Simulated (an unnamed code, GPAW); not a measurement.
# Work function of a 7-layer slab of W(110) at several levels, part 2 of 3

Wanted: work functions and dipole of a 7-layer slab of W(110).

GPAW 26.7.0 and the unnamed code; unnamed-code plane waves; slab in vacuum with a dipole correction, relaxation (the session's first sound run).

So far, upper work function (eV): step 2 (relaxing the atoms) 4.83.

### Step 3. Plane waves, PBE

With the geometry fixed, the planar mean of the potential gives the vacuum level on each side.

This step: GPAW, PAW setups; slab in vacuum (GPAW 26.7.0).

run.py

```python
import json
import numpy as np
from ase import Atoms
from gpaw import GPAW, PW

slab = Atoms(
    ['W', 'W', 'W', 'W', 'W', 'W', 'W'],
    positions=[
        [0.00000, 0.00000, 9.00000],
        [2.23446, 0.00000, 11.23446],
        [0.00000, 0.00000, 13.46891],
        [2.23446, 0.00000, 15.73346],
        [-0.00000, 0.00000, 17.99774],
        [2.23446, 0.00000, 20.26673],
        [-0.00000, 0.00000, 22.45753]],
    cell=[[2.23446, -1.58, 0.0], [2.23446, 1.58, 0.0], [0.0, 0.0, 31.40674]],
    pbc=[True, True, False])

slab.calc = GPAW(mode=PW(400), xc='PBE', kpts={'size': (12, 12, 1), 'gamma': True},
                 occupations={'name': 'fermi-dirac', 'width': 0.1}, nbands='160%',
                 convergence={'density': 1e-05}, maxiter=200,
                 poissonsolver={'dipolelayer': 'xy'},
                 symmetry={'tolerance': 1e-3}, txt='slab.txt')
result = {}
energy = slab.get_potential_energy()
fermi = slab.calc.get_fermi_level()
v = slab.calc.get_electrostatic_potential().mean((0, 1)) - fermi
n = slab.calc.get_pseudo_density().mean((0, 1))
L = slab.cell[2, 2]
z = np.arange(len(v)) * L / len(v)
low, high = slab.positions[:, 2].min(), slab.positions[:, 2].max()
below, above = np.interp([low - 6.8, high + 6.8], z, v)
slopes = [np.interp(x, z, np.gradient(v, z)) for x in (low - 6.8, high + 6.8)]
eps = np.array([[slab.calc.get_eigenvalues(k, s) for k in range(len(slab.calc.get_ibz_k_points()))]
                for s in range(slab.calc.get_number_of_spins())]) - fermi
top, bottom = eps[eps < 0].max(), eps[eps > 0].min()
dipole = slab.get_dipole_moment()[2]
print(f'energy {energy:.4f} eV, Fermi level {fermi:.4f} eV, dipole {dipole:.5f} e A')
print(f'potential 6.8 A off the faces, from the Fermi level: lower {below:.4f} eV, upper {above:.4f} eV')
print(f'slope of the potential there: lower {slopes[0]:.5f}, upper {slopes[1]:.5f} eV/A')
print(f'nearest levels on the mesh: {top:.4f} and {bottom:.4f} eV')
print('magnetic moment', round(slab.get_magnetic_moment(), 3))
result.update(energy=energy, fermi=fermi, dipole=dipole, below=below, above=above, slopes=slopes, edges=[top, bottom],
              z=z.tolist(), v=v.tolist(), n=n.tolist(), positions=slab.positions.tolist(),
              forces=slab.get_forces(apply_constraint=False).tolist(), moments=slab.get_magnetic_moments().tolist())
json.dump(result, open('result.json', 'w'))
```

Command:

```
$ OMP_NUM_THREADS=1 OPENBLAS_NUM_THREADS=1 python run.py
```

The log of the run:

```text
energy -78.1097 eV, Fermi level 4.9442 eV, dipole 0.00254 e A
potential 6.8 A off the faces, from the Fermi level: lower 4.8919 eV, upper 4.8318 eV
slope of the potential there: lower -0.00009, upper 0.00004 eV/A
nearest levels on the mesh: -0.0014 and 0.0194 eV
magnetic moment 0.0
```

This step gave:

* dipole along the normal: 0.002538 e·Å
* levels nearest the Fermi level on the mesh: -0.001411, 0.01940 eV from the Fermi level
* upper work function: 4.832 eV
* lower work function: 4.892 eV

The electrostatic potential energy of an electron (without an applied field's), less the Fermi level, planar mean oscillates, so the rows of the table below give means over windows of 2.24 Å about each position, cut where the curve ends. Its maxima inside the range that stand out by 2 % of the span (Å: eV): 10.1: -2.78, 12.4: -2.94, 14.6: -2.55, 16.9: -2.52, 19.1: -2.55, 21.4: -3.19. Its minima: 9.0: -29.3, 11.2: -29.8, 13.5: -29.7, 15.7: -29.6, 17.9: -29.5, 20.3: -29.8, 22.4: -29.3.

Table of electrostatic potential energy of an electron (without an applied field's), less the Fermi level, planar mean by z; means over each step:

z (Å), electrostatic potential energy of an electron (without an applied field's), less the Fermi level, planar mean (eV) and a bar from the least value:
```
     1.12        4.9 ##############################
     3.36        4.9 ##############################
     5.60        4.8 ##############################
     7.84       -4.7 ################
    10.08      -14.6 #
    12.32      -14.8 #
    14.56      -14.3 #
    16.80      -14.3 #
    19.04      -14.3 #
    21.28      -15.3 
    23.52       -6.2 #############
    25.76        4.8 ##############################
    28.00        4.8 ##############################
    30.24        4.8 ##############################
```

The pseudo valence density, planar mean oscillates, so the rows of the table below give means over windows of 2.24 Å about each position, cut where the curve ends. Its maxima inside the range that stand out by 2 % of the span (Å: e/Å³): 9.0: 1.86, 11.3: 1.79, 13.5: 1.86, 15.8: 1.81, 17.9: 1.83, 20.3: 1.85, 22.4: 1.86. Its minima: 10.0: 0.359, 12.4: 0.352, 14.5: 0.344, 16.9: 0.340, 19.2: 0.344, 21.4: 0.373.

The pseudo valence density, planar mean by z; means over each step:

| z (Å) | pseudo valence density, planar mean (e/Å³) |
| --- | --- |
| 3.36 | 7.3e-6 |
| 5.60 | 0.00190 |
| 7.84 | 0.411 |
| 10.08 | 0.889 |
| 12.32 | 0.890 |
| 14.56 | 0.866 |
| 16.80 | 0.867 |
| 19.04 | 0.864 |
| 21.28 | 0.921 |
| 23.52 | 0.486 |
| 25.76 | 0.00238 |
| 28.00 | 9.5e-6 |

Force by atom:

| atom | x (eV/Å) | y (eV/Å) | z (eV/Å) | size |
| --- | --- | --- | --- | --- |
| W1 | 0.000 | 0.000 | 0.369 | 0.369 |
| W2 | 0.000 | 0.000 | -0.644 | 0.644 |
| W3 | 0.000 | 0.000 | 0.285 | 0.285 |
| W4 | 0.000 | 0.000 | 0.003 | 0.003 |
| W5 | 0.000 | 0.000 | 0.002 | 0.002 |
| W6 | 0.000 | 0.000 | -0.005 | 0.005 |
| W7 | 0.000 | 0.000 | -0.013 | 0.013 |

The potential is flat to 8.9e-5 eV/Å where it is read, so the vacuum is wide enough. The geometry is the other program's minimum; here the largest force on a free atom is 0.013 eV/Å.

### Step 4. Self-consistent run: xc = "LDA"

The same geometry under LDA, to see how far the functional moves the levels against the vacuum.

Changes to run.py since step 3:

```diff
@@ -18,3 +18,3 @@
 
-slab.calc = GPAW(mode=PW(400), xc='PBE', kpts={'size': (12, 12, 1), 'gamma': True},
+slab.calc = GPAW(mode=PW(400), xc='LDA', kpts={'size': (12, 12, 1), 'gamma': True},
                  occupations={'name': 'fermi-dirac', 'width': 0.1}, nbands='160%',
```

The log of the run:

```text
energy -86.1956 eV, Fermi level 4.6340 eV, dipole 0.00253 e A
potential 6.8 A off the faces, from the Fermi level: lower 5.1557 eV, upper 5.0957 eV
slope of the potential there: lower -0.00011, upper 0.00003 eV/A
nearest levels on the mesh: -0.0016 and 0.0091 eV
magnetic moment 0.0
```

This step gave:

```yaml
dipole_along_the_normal: 0.002533 e·Å
levels_nearest_the_fermi_level_on_the_mesh: -0.001647, 0.009080 eV from the Fermi level
upper_work_function: 5.096 eV
lower_work_function: 5.156 eV
```

The electrostatic potential energy of an electron (without an applied field's), less the Fermi level, planar mean oscillates, so the rows of the table below give means over windows of 2.24 Å about each position, cut where the curve ends. Its maxima inside the range that stand out by 2 % of the span (Å: eV): 10.1: -2.43, 12.4: -2.60, 14.6: -2.22, 16.9: -2.18, 19.1: -2.21, 21.4: -2.84. Its minima: 9.0: -28.9, 11.2: -29.5, 13.5: -29.4, 15.7: -29.3, 17.9: -29.1, 20.3: -29.4, 22.4: -29.0.

Table of electrostatic potential energy of an electron (without an applied field's), less the Fermi level, planar mean by z; means over each step:

| z (Å) | electrostatic potential energy of an electron (without an applied field's), less the Fermi level, planar mean (eV) |
| --- | --- |
| 1.12 | 5.15 |
| 3.36 | 5.16 |
| 5.60 | 5.10 |
| 7.84 | -4.44 |
| 10.08 | -14.3 |
| 12.32 | -14.4 |
| 14.56 | -13.9 |
| 16.80 | -13.9 |
| 19.04 | -13.9 |
| 21.28 | -14.9 |
| 23.52 | -5.93 |
| 25.76 | 5.03 |
| 28.00 | 5.10 |
| 30.24 | 5.10 |

The pseudo valence density, planar mean oscillates, so the rows of the table below give means over windows of 2.24 Å about each position, cut where the curve ends. Its maxima inside the range that stand out by 2 % of the span (Å: e/Å³): 9.0: 1.86, 11.3: 1.79, 13.5: 1.85, 15.8: 1.81, 17.9: 1.83, 20.3: 1.85, 22.4: 1.86. Its minima: 10.0: 0.358, 12.4: 0.351, 14.5: 0.342, 16.9: 0.338, 19.2: 0.343, 21.4: 0.372.

The pseudo valence density, planar mean by z; means over each step:

| z (Å) | pseudo valence density, planar mean (e/Å³) |
| --- | --- |
| 3.36 | 6.4e-6 |
| 5.60 | 0.00189 |
| 7.84 | 0.410 |
| 10.08 | 0.889 |
| 12.32 | 0.890 |
| 14.56 | 0.866 |
| 16.80 | 0.867 |
| 19.04 | 0.864 |
| 21.28 | 0.921 |
| 23.52 | 0.485 |
| 25.76 | 0.00237 |
| 28.00 | 8.2e-6 |

Force by atom:

| atom | x (eV/Å) | y (eV/Å) | z (eV/Å) | size |
| --- | --- | --- | --- | --- |
| W1 | 0.00 | 0.00 | 1.06 | 1.06 |
| W2 | 0.00 | 0.00 | -0.65 | 0.65 |
| W3 | 0.00 | 0.00 | 0.25 | 0.25 |
| W4 | 0.00 | 0.00 | 0.00 | 0.00 |
| W5 | 0.00 | 0.00 | 0.00 | 0.00 |
| W6 | 0.00 | 0.00 | 0.09 | 0.09 |
| W7 | 0.00 | 0.00 | -0.75 | 0.75 |

The upper face's work function is 5.096 eV, against 4.832 eV in the first plane-wave PBE run at this geometry.

### Step 5. OptPBE vdW: xc = "optPBE-vdW"

The same geometry under optPBE-vdW, to see how far the functional moves the levels against the vacuum (the van der Waals functionals take revPBE setups).

Changes to run.py since step 4:

```diff
@@ -18,3 +18,3 @@
 
-slab.calc = GPAW(mode=PW(400), xc='LDA', kpts={'size': (12, 12, 1), 'gamma': True},
+slab.calc = GPAW(mode=PW(400), xc='optPBE-vdW', kpts={'size': (12, 12, 1), 'gamma': True},
                  occupations={'name': 'fermi-dirac', 'width': 0.1}, nbands='160%',
```

The log of the run:

```text
energy -194.7053 eV, Fermi level 4.8721 eV, dipole 0.00247 e A
potential 6.8 A off the faces, from the Fermi level: lower 5.0492 eV, upper 4.9907 eV
slope of the potential there: lower -0.00009, upper 0.00001 eV/A
nearest levels on the mesh: -0.0004 and 0.0065 eV
magnetic moment 0.0
```

Numbers from this step:

* dipole along the normal: 0.002474 e·Å
* levels nearest the Fermi level on the mesh: -3.99e-4, 0.006503 eV from the Fermi level
* upper work function: 4.991 eV
* lower work function: 5.049 eV

The upper face's work function is 4.991 eV, against 4.832 eV in the first plane-wave PBE run at this geometry.

### Step 6. Self-consistent run: xc = "revPBE"

The same geometry under revPBE, to see how far the functional moves the levels against the vacuum.

Changes to run.py since step 5:

```diff
@@ -18,3 +18,3 @@
 
-slab.calc = GPAW(mode=PW(400), xc='optPBE-vdW', kpts={'size': (12, 12, 1), 'gamma': True},
+slab.calc = GPAW(mode=PW(400), xc='revPBE', kpts={'size': (12, 12, 1), 'gamma': True},
                  occupations={'name': 'fermi-dirac', 'width': 0.1}, nbands='160%',
```

The log of the run:

```text
energy -75.1536 eV, Fermi level 5.0294 eV, dipole 0.00254 e A
potential 6.8 A off the faces, from the Fermi level: lower 4.7796 eV, upper 4.7194 eV
slope of the potential there: lower -0.00006, upper 0.00003 eV/A
nearest levels on the mesh: -0.0027 and 0.0006 eV
magnetic moment 0.0
```

Numbers from this step:

* dipole along the normal: 0.002542 e·Å
* levels nearest the Fermi level on the mesh: -0.002720, 5.86e-4 eV from the Fermi level
* upper work function: 4.719 eV
* lower work function: 4.780 eV

The upper face's work function is 4.719 eV, against 4.832 eV in the first plane-wave PBE run at this geometry.

### Step 7. Self-consistent run: xc = "RPBE"

The same geometry under RPBE, to see how far the functional moves the levels against the vacuum.

Changes to run.py since step 6:

```diff
@@ -18,3 +18,3 @@
 
-slab.calc = GPAW(mode=PW(400), xc='revPBE', kpts={'size': (12, 12, 1), 'gamma': True},
+slab.calc = GPAW(mode=PW(400), xc='RPBE', kpts={'size': (12, 12, 1), 'gamma': True},
                  occupations={'name': 'fermi-dirac', 'width': 0.1}, nbands='160%',
```

The log of the run:

```text
energy -74.4598 eV, Fermi level 5.0505 eV, dipole 0.00251 e A
potential 6.8 A off the faces, from the Fermi level: lower 4.7639 eV, upper 4.7045 eV
slope of the potential there: lower -0.00010, upper 0.00004 eV/A
nearest levels on the mesh: -0.0030 and 0.0014 eV
magnetic moment 0.0
```

This step gave:

* dipole along the normal: 0.002511 e·Å
* levels nearest the Fermi level on the mesh: -0.002973, 0.001372 eV from the Fermi level
* upper work function: 4.704 eV
* lower work function: 4.764 eV

The electrostatic potential energy of an electron (without an applied field's), less the Fermi level, planar mean oscillates, so the rows of the table below give means over windows of 2.24 Å about each position, cut where the curve ends. Its maxima inside the range that stand out by 2 % of the span (Å: eV): 10.1: -2.87, 12.4: -3.03, 14.6: -2.64, 16.9: -2.61, 19.1: -2.64, 21.4: -3.28. Its minima: 9.0: -29.3, 11.2: -29.9, 13.5: -29.8, 15.7: -29.7, 17.9: -29.6, 20.3: -29.9, 22.4: -29.4.

Table of electrostatic potential energy of an electron (without an applied field's), less the Fermi level, planar mean by z; means over each step:

| z (Å) | electrostatic potential energy of an electron (without an applied field's), less the Fermi level, planar mean (eV) |
| --- | --- |
| 1.12 | 4.76 |
| 3.36 | 4.76 |
| 5.60 | 4.71 |
| 7.84 | -4.85 |
| 10.08 | -14.7 |
| 12.32 | -14.9 |
| 14.56 | -14.4 |
| 16.80 | -14.4 |
| 19.04 | -14.4 |
| 21.28 | -15.3 |
| 23.52 | -6.33 |
| 25.76 | 4.63 |
| 28.00 | 4.70 |
| 30.24 | 4.71 |

The upper face's work function is 4.704 eV, against 4.832 eV in the first plane-wave PBE run at this geometry.

### Step 8. Self-consistent run: xc = "vdW-DF2"

The same geometry under vdW-DF2, to see how far the functional moves the levels against the vacuum (the van der Waals functionals take revPBE setups).

Changes to run.py since step 7:

```diff
@@ -18,3 +18,3 @@
 
-slab.calc = GPAW(mode=PW(400), xc='RPBE', kpts={'size': (12, 12, 1), 'gamma': True},
+slab.calc = GPAW(mode=PW(400), xc='vdW-DF2', kpts={'size': (12, 12, 1), 'gamma': True},
                  occupations={'name': 'fermi-dirac', 'width': 0.1}, nbands='160%',
```

The log of the run:

```text
energy -1118.1113 eV, Fermi level 4.9759 eV, dipole 0.00240 e A
potential 6.8 A off the faces, from the Fermi level: lower 5.1155 eV, upper 5.0588 eV
slope of the potential there: lower -0.00013, upper 0.00007 eV/A
nearest levels on the mesh: -0.0002 and 0.0063 eV
magnetic moment 0.0
```

This step gave:

| Property | Result |
| --- | --- |
| dipole along the normal | 0.002402 e·Å |
| levels nearest the Fermi level on the mesh | -2.33e-4, 0.006271 eV from the Fermi level |
| upper work function | 5.059 eV |
| lower work function | 5.116 eV |

The electrostatic potential energy of an electron (without an applied field's), less the Fermi level, planar mean oscillates, so the rows of the table below give means over windows of 2.24 Å about each position, cut where the curve ends. Its maxima inside the range that stand out by 2 % of the span (Å: eV): 10.1: -3.11, 12.4: -3.27, 14.6: -2.89, 16.9: -2.85, 19.1: -2.89, 21.4: -3.53. Its minima: 9.0: -29.4, 11.2: -30.0, 13.5: -29.9, 15.7: -29.8, 17.9: -29.7, 20.3: -30.0, 22.4: -29.5.

Table of electrostatic potential energy of an electron (without an applied field's), less the Fermi level, planar mean by z; means over each step:

| z (Å) | electrostatic potential energy of an electron (without an applied field's), less the Fermi level, planar mean (eV) |
| --- | --- |
| 1.12 | 5.11 |
| 3.36 | 5.12 |
| 5.60 | 5.04 |
| 7.84 | -4.81 |
| 10.08 | -14.9 |
| 12.32 | -15.0 |
| 14.56 | -14.5 |
| 16.80 | -14.5 |
| 19.04 | -14.5 |
| 21.28 | -15.5 |
| 23.52 | -6.31 |
| 25.76 | 4.96 |
| 28.00 | 5.06 |
| 30.24 | 5.06 |

The upper face's work function is 5.059 eV, against 4.832 eV in the first plane-wave PBE run at this geometry.

### Step 9. Real-space grid: mode = "fd"

A real-space grid is a second complete basis, so it checks the plane-wave result.

Changes to run.py since step 8:

```diff
@@ -3,3 +3,3 @@
 from ase import Atoms
-from gpaw import GPAW, PW
+from gpaw import GPAW
 
@@ -18,3 +18,3 @@
 
-slab.calc = GPAW(mode=PW(400), xc='vdW-DF2', kpts={'size': (12, 12, 1), 'gamma': True},
+slab.calc = GPAW(mode='fd', h=0.18, xc='PBE', kpts={'size': (12, 12, 1), 'gamma': True},
                  occupations={'name': 'fermi-dirac', 'width': 0.1}, nbands='160%',
```

The log of the run:

```text
energy -78.2544 eV, Fermi level -4.8610 eV, dipole 0.00232 e A
potential 6.8 A off the faces, from the Fermi level: lower 4.8907 eV, upper 4.8313 eV
slope of the potential there: lower -0.00001, upper 0.00001 eV/A
nearest levels on the mesh: -0.0011 and 0.0191 eV
magnetic moment 0.0
```

Numbers from this step:

- dipole along the normal: 0.002319 e·Å
- levels nearest the Fermi level on the mesh: -0.001103, 0.01914 eV from the Fermi level
- upper work function: 4.831 eV
- lower work function: 4.891 eV

The upper face's work function is 4.831 eV, against 4.832 eV in the first plane-wave PBE run at this geometry.

### Step 10. Atomic orbitals: mode = "lcao"

Atom-centred orbitals end a few angstrom from the surface, which tests how much the density's tail matters.

Changes to run.py since step 9:

```diff
@@ -18,4 +18,4 @@
 
-slab.calc = GPAW(mode='fd', h=0.18, xc='PBE', kpts={'size': (12, 12, 1), 'gamma': True},
-                 occupations={'name': 'fermi-dirac', 'width': 0.1}, nbands='160%',
+slab.calc = GPAW(mode='lcao', basis='dzp', h=0.18, xc='PBE', kpts={'size': (12, 12, 1), 'gamma': True},
+                 occupations={'name': 'fermi-dirac', 'width': 0.1}, nbands='120%',
                  convergence={'density': 1e-05}, maxiter=200,
```

The log of the run:

```text
energy -76.1290 eV, Fermi level -4.8712 eV, dipole 0.00233 e A
potential 6.8 A off the faces, from the Fermi level: lower 4.9011 eV, upper 4.8413 eV
slope of the potential there: lower -0.00000, upper -0.00000 eV/A
nearest levels on the mesh: -0.0058 and 0.0207 eV
magnetic moment 0.0
```

This step gave:

```yaml
dipole_along_the_normal: 0.002332 e·Å
levels_nearest_the_fermi_level_on_the_mesh: -0.005829, 0.02070 eV from the Fermi level
upper_work_function: 4.841 eV
lower_work_function: 4.901 eV
```

The electrostatic potential energy of an electron (without an applied field's), less the Fermi level, planar mean oscillates, so the rows of the table below give means over windows of 2.23 Å about each position, cut where the curve ends. Its maxima inside the range that stand out by 2 % of the span (Å: eV): 10.1: -2.87, 12.4: -3.02, 14.6: -2.59, 16.9: -2.55, 19.1: -2.63, 21.3: -3.36. Its minima: 9.0: -29.4, 11.2: -29.9, 13.5: -29.8, 15.7: -29.7, 18.0: -29.7, 20.3: -29.9, 22.5: -29.4.

Table of electrostatic potential energy of an electron (without an applied field's), less the Fermi level, planar mean by z; means over each step:

| z (Å) | electrostatic potential energy of an electron (without an applied field's), less the Fermi level, planar mean (eV) |
| --- | --- |
| 1.11 | 4.90 |
| 3.34 | 4.90 |
| 5.57 | 4.85 |
| 7.80 | -4.16 |
| 10.03 | -14.7 |
| 12.26 | -14.8 |
| 14.49 | -14.3 |
| 16.72 | -14.3 |
| 18.95 | -14.3 |
| 21.18 | -15.3 |
| 23.41 | -7.73 |
| 25.64 | 4.75 |
| 27.87 | 4.84 |
| 30.10 | 4.84 |

The upper face's work function is 4.841 eV, against 4.832 eV in the first plane-wave PBE run at this geometry.

### Step 11. All levels side by side

Results by setting:

| no. | run | upper work function (eV) | lower work function (eV) |
| --- | --- | --- | --- |
| 1 | pw | 4.832 | 4.892 |
| 2 | LDA | 5.096 | 5.156 |
| 3 | optPBE vdW | 4.991 | 5.049 |
| 4 | revPBE | 4.719 | 4.780 |
| 5 | RPBE | 4.704 | 4.764 |
| 6 | vdW DF2 | 5.059 | 5.116 |
| 7 | fd | 4.831 | 4.891 |
| 8 | lcao | 4.841 | 4.901 |

[end of part 2 of 3]

[Logs are printed without paths, hosts, clocks, repeated set-up lines and the standing remarks that a program may print on its own settings, such as how far it seeks lower states.]

[Hosts, paths, dates, database ids (printed as entryN), source tags and the programs' standing remarks are cut or masked in the printed files.]
